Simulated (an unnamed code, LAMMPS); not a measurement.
# A ladder of settings on Zn2+ PF6- in dimethyl sulfoxide and tetrahydrofuran and trimethyl phosphate at 330 K (145 atoms), part 4 of 4

Aim: see how far forces, energy, pressure and gap of Zn2+ PF6- in dimethyl sulfoxide and tetrahydrofuran and trimethyl phosphate at 330 K (145 atoms) move when the settings change, and what each change costs. A setting counts as converged where the r.m.s. difference of forces stays under 1 % of the r.m.s. force.

unnamed code; Kohn-Sham DFT, PBE+D4, PAW (set soft_2), plane waves.

The cell: 29 C, 19 O, 5 P, 75 H, 4 S, 12 F and 1 Zn. The network of contacts between molecules at the start is that of the classical potential that made the cell. The density was typed from a rule of thumb and may lie off the real one at this temperature. Only the Γ point is sampled in the main run, in a cell whose shortest periodic width is 12 Å.

So far, gap on the k-mesh (eV): step 15 (what the reference run shows) 3.40.

## 16. Local order

These statistics describe the geometry on which the runs were made.

Density 1.29 g/cm³, 11.54 Å³ an atom.

g(r), total and by pair (bins of 0.2 Å):

| r (Å) | total | H-H | H-C | H-O | H-F | H-P | H-S |
| --- | --- | --- | --- | --- | --- | --- | --- |
| 1.00 | 2.56 | 0.00 | 12.35 | 0.00 | 0.00 | 0.00 | 0.00 |
| 1.20 | 1.45 | 0.00 | 7.00 | 0.00 | 0.00 | 0.00 | 0.00 |
| 1.40 | 0.61 | 0.00 | 0.00 | 0.00 | 0.00 | 0.00 | 0.00 |
| 1.60 | 0.92 | 0.52 | 0.00 | 0.00 | 0.00 | 0.00 | 0.00 |
| 1.80 | 1.35 | 4.17 | 0.00 | 0.00 | 0.00 | 0.00 | 0.00 |
| 2.00 | 0.67 | 0.18 | 0.65 | 3.26 | 0.00 | 0.00 | 0.00 |
| 2.20 | 0.82 | 0.34 | 1.74 | 1.02 | 0.14 | 0.00 | 0.43 |
| 2.40 | 1.10 | 1.40 | 0.05 | 0.70 | 0.87 | 0.29 | 8.48 |
| 2.60 | 0.91 | 0.88 | 0.58 | 0.89 | 0.66 | 1.04 | 0.35 |
| 2.80 | 0.87 | 0.94 | 0.82 | 1.50 | 1.06 | 1.37 | 0.00 |
| 3.00 | 0.87 | 0.92 | 0.96 | 0.94 | 1.23 | 0.61 | 0.49 |
| 3.20 | 0.79 | 0.60 | 0.93 | 0.96 | 1.16 | 0.87 | 0.00 |
| 3.40 | 0.83 | 0.67 | 0.93 | 0.81 | 0.70 | 1.88 | 1.14 |
| 3.60 | 0.94 | 1.00 | 0.96 | 1.08 | 0.58 | 2.23 | 0.67 |
| 3.80 | 0.99 | 1.23 | 0.83 | 0.84 | 1.11 | 0.37 | 1.39 |
| 4.00 | 0.93 | 1.12 | 0.88 | 1.02 | 0.74 | 0.78 | 0.83 |
| 4.20 | 1.02 | 0.90 | 1.08 | 1.09 | 1.09 | 1.62 | 0.88 |
| 4.40 | 1.02 | 1.00 | 0.82 | 1.12 | 1.23 | 0.46 | 1.15 |
| 4.60 | 1.04 | 0.96 | 1.15 | 1.17 | 1.49 | 0.58 | 0.84 |
| 4.80 | 1.02 | 0.88 | 1.10 | 1.12 | 0.99 | 1.01 | 0.97 |
| 5.00 | 0.99 | 1.03 | 1.10 | 0.80 | 1.00 | 1.42 | 0.62 |
| 5.20 | 1.08 | 1.03 | 0.97 | 1.06 | 0.96 | 1.26 | 0.89 |
| 5.40 | 1.09 | 1.19 | 1.17 | 0.82 | 1.35 | 1.10 | 1.14 |
| 5.60 | 1.07 | 1.07 | 1.10 | 0.99 | 1.14 | 0.90 | 0.85 |
| 5.80 | 0.99 | 0.98 | 0.94 | 1.00 | 0.88 | 1.05 | 1.11 |

Bonds by pair of elements; cutoffs follow the first minimum of g(r), held within bounds set by covalent radii, and pairs that aren't listed don't count as bonded:

| pair A-B | cutoff (Å) | bonds | mean length (Å) | spread (Å) | shortest (Å) | B about A | A about B |
| --- | --- | --- | --- | --- | --- | --- | --- |
| H-C | 1.34 | 75 | 1.09 | 0.027 | 1.02 | 1 | 2.59 |
| C-C | 1.85 | 9 | 1.50 | 0.017 | 1.48 | 0.621 | 0.621 |
| C-O | 1.73 | 15 | 1.42 | 0.027 | 1.36 | 0.517 | 0.789 |
| C-S | 2.21 | 8 | 1.82 | 0.026 | 1.79 | 0.276 | 2 |
| O-P | 2.11 | 12 | 1.61 | 0.049 | 1.51 | 0.632 | 2.4 |
| O-S | 1.93 | 4 | 1.50 | 0.012 | 1.48 | 0.211 | 1 |
| O-Zn | 2.43 | 5 | 1.89 | 0.097 | 1.78 | 0.263 | 5 |
| F-P | 2 | 12 | 1.62 | 0.026 | 1.58 | 1 | 2.4 |
| F-Zn | 2.38 | 1 | 2.14 | 0 | 2.14 | 0.083 | 1 |

How many atoms have how many bonded neighbours:

| element | mean | 1 | 2 | 3 | 4 | 6 |
| --- | --- | --- | --- | --- | --- | --- |
| C | 4 | 0 | 0 | 0 | 29 | 0 |
| F | 1.08 | 11 | 1 | 0 | 0 | 0 |
| H | 1 | 75 | 0 | 0 | 0 | 0 |
| O | 1.90 | 3 | 15 | 1 | 0 | 0 |
| P | 4.8 | 0 | 0 | 0 | 3 | 2 |
| S | 3 | 0 | 0 | 4 | 0 | 0 |
| Zn | 6 | 0 | 0 | 0 | 0 | 1 |

Rings of the network by King's shortest-path rule, up to 12 atoms, one path for each pair of neighbours; H, halogens, alkali and alkaline-earth atoms are left out, and the last column divides by all other atoms, bonded or not:

| ring size (atoms) | rings | per network atom |
| --- | --- | --- |
| 5 | 3 | 0.052 |

Counting bonds as in the table, all C atoms have 4, 92 % of F atoms have 1, all H atoms have 1 and 79 % of O atoms have 2 bonded neighbours. All rings counted have 5 atoms.

The surroundings of O21, which bears the longest force, nearest first, numbered as they follow in the input and with coordinates relative to it.

| atom | x | y | z | distance (Å) | bonds | Löwdin charge (e) | Fx | Fy | Fz (eV/Å) |
| --- | --- | --- | --- | --- | --- | --- | --- | --- | --- |
| O21 | 0.00 | 0.00 | 0.00 | 0.00 | 2 | -0.85 | -5.76 | -0.07 | -2.65 |
| P20 | -1.38 | -0.55 | -0.43 | 1.55 | 4 | 2.12 | 1.14 | -1.51 | -0.08 |
| Zn145 | 1.44 | -0.18 | 1.02 | 1.78 | 6 | 1.59 | 0.63 | 1.41 | 0.67 |
| F133 | 2.22 | -0.68 | -0.91 | 2.49 | 2 | -0.46 | 0.58 | 0.33 | 0.10 |
| O19 | -1.34 | -2.14 | -0.39 | 2.55 | 2 | -0.51 | 1.34 | 1.56 | -0.07 |
| H29 | -0.53 | 1.18 | -2.27 | 2.61 | 1 | 0.21 | 0.84 | 0.26 | -0.77 |
| O4 | 1.87 | 1.76 | 0.74 | 2.67 | 2 | -0.84 | 1.56 | 2.97 | -1.78 |
| O24 | -2.59 | -0.27 | 0.60 | 2.67 | 2 | -0.51 | -0.48 | 0.26 | -0.65 |

The column of bonds counts only the pairs H-C within 1.34 Å, C-C within 1.85 Å, C-O within 1.73 Å, C-S within 2.21 Å, O-P within 2.11 Å, O-S within 1.93 Å, O-Zn within 2.43 Å, F-P within 2.00 Å, F-Zn within 2.38 Å; other neighbours, such as metal atoms beside each other in a compound, aren't counted, and periodic images can show an atom twice.

## 17. Outcome

```json
{
  "free energy per atom": "-273.5736 eV/atom",
  "pressure": "2.396 GPa",
  "r.m.s. force component": "0.9442 eV/Å",
  "gap (highest filled to lowest empty level)": "3.405 eV",
  "wall time of the 11 DFT runs": "13 min"
}
```

Tightening the reference moves its forces by 0.51 % with a cutoff of 600 eV, 0.10 % with the k-mesh 2×2×2 and 0.0014 % with the preset high at the same cutoff, within the tolerance. Of the other numerical variants, scf.initial_density.chi_scale = 0.3 (0.0021 %), support functions high (0.55 %) and support functions medium (0.57 %) stay within 1 % of the reference. Among the changes of functional, dispersion, potentials or spin set against this reference, functional LDA (no dispersion) moves the forces most, by 280 meV/Å r.m.s. (30 %). At 145 atoms the fastest of the runs at a preset level, support functions medium, takes roughly 7.6 times the time of plane waves (whose run also made extra analyses, so the like-for-like ratio is larger), in 21 SCF cycles against 11. In energy the support functions at preset levels lie below plane waves at 420 eV. Their grid holds more waves than that cutoff, so part of the difference is likely the reference's own basis error.

The highest filled and lowest empty levels differ by 3.40 eV (at Γ alone); a semilocal functional tends to put such gaps too low. In a disordered cell it changes from sample to sample and from frame to frame. Counting bonds as in the table, all C atoms have 4, 92 % of F atoms have 1, all H atoms have 1 and 79 % of O atoms have 2 bonded neighbours.

What to keep in mind: The force components of 0.94 eV/Å r.m.s. hold both thermal displacement and the mismatch between the potential that made the cell and DFT, above all in bond lengths inside molecules. The pressure of 2.4 GPa is that of one thermal frame, in which the classical model's bond lengths enter as well as the volume, without the kinetic term and with the strain of bonds inside molecules.

Measured cost of this study's runs, whether or not they are used above (ZnP5H75C29S4O19F12, 145 atoms), on shared hosts:

| program | run | level | k-mesh | cutoff | hardware | runs | wall time |
| --- | --- | --- | --- | --- | --- | --- | --- |
| unnamed code | SCF and DOS | PBE+D4 | 1×1×1 | 420 eV | 8 threads of Arm Neoverse V2 | 3 | 14 to 26 s each |
| unnamed code | SCF and DOS | PBE+D4, medium-accuracy support functions | 1×1×1 | 631 eV | 8 threads of Arm Neoverse V2 | 1 | 1.8 min |
| unnamed code | SCF and DOS | PBE+D4 | 1×1×1 | 600 eV | 8 threads of Arm Neoverse V2 | 1 | 19 s |
| unnamed code | SCF and DOS | r2SCAN+D4 | 1×1×1 | 500 eV | 8 threads of Arm Neoverse V2 | 1 | 32 s |
| unnamed code | SCF and DOS | PBE+D4, high-accuracy support functions | 1×1×1 | 795 eV | 8 threads of Arm Neoverse V2 | 1 | 6.9 min |
| unnamed code | SCF and DOS | LDA | 1×1×1 | 420 eV | 8 threads of Arm Neoverse V2 | 1 | 12 s |
| unnamed code | SCF and DOS | PBE+D4 | 2×2×2 | 420 eV | 8 threads of Arm Neoverse V2 | 1 | 1.7 min |
| unnamed code | SCF and DOS | PBE+D3(BJ) | 1×1×1 | 420 eV | 8 threads of Arm Neoverse V2 | 1 | 12 s |
| unnamed code | SCF (altered settings) | PBE+D4 | 1×1×1 | 420 eV | 8 threads of Arm Neoverse V2 | 1 | 40 s |

[Logs are printed without paths, hosts, clocks, repeated set-up lines and the standing remarks that a program may print on its own settings, such as how far it seeks lower states.]

[Hosts, paths, dates, database ids (printed as entryN), source tags and the programs' standing remarks are cut or masked in the printed files.]
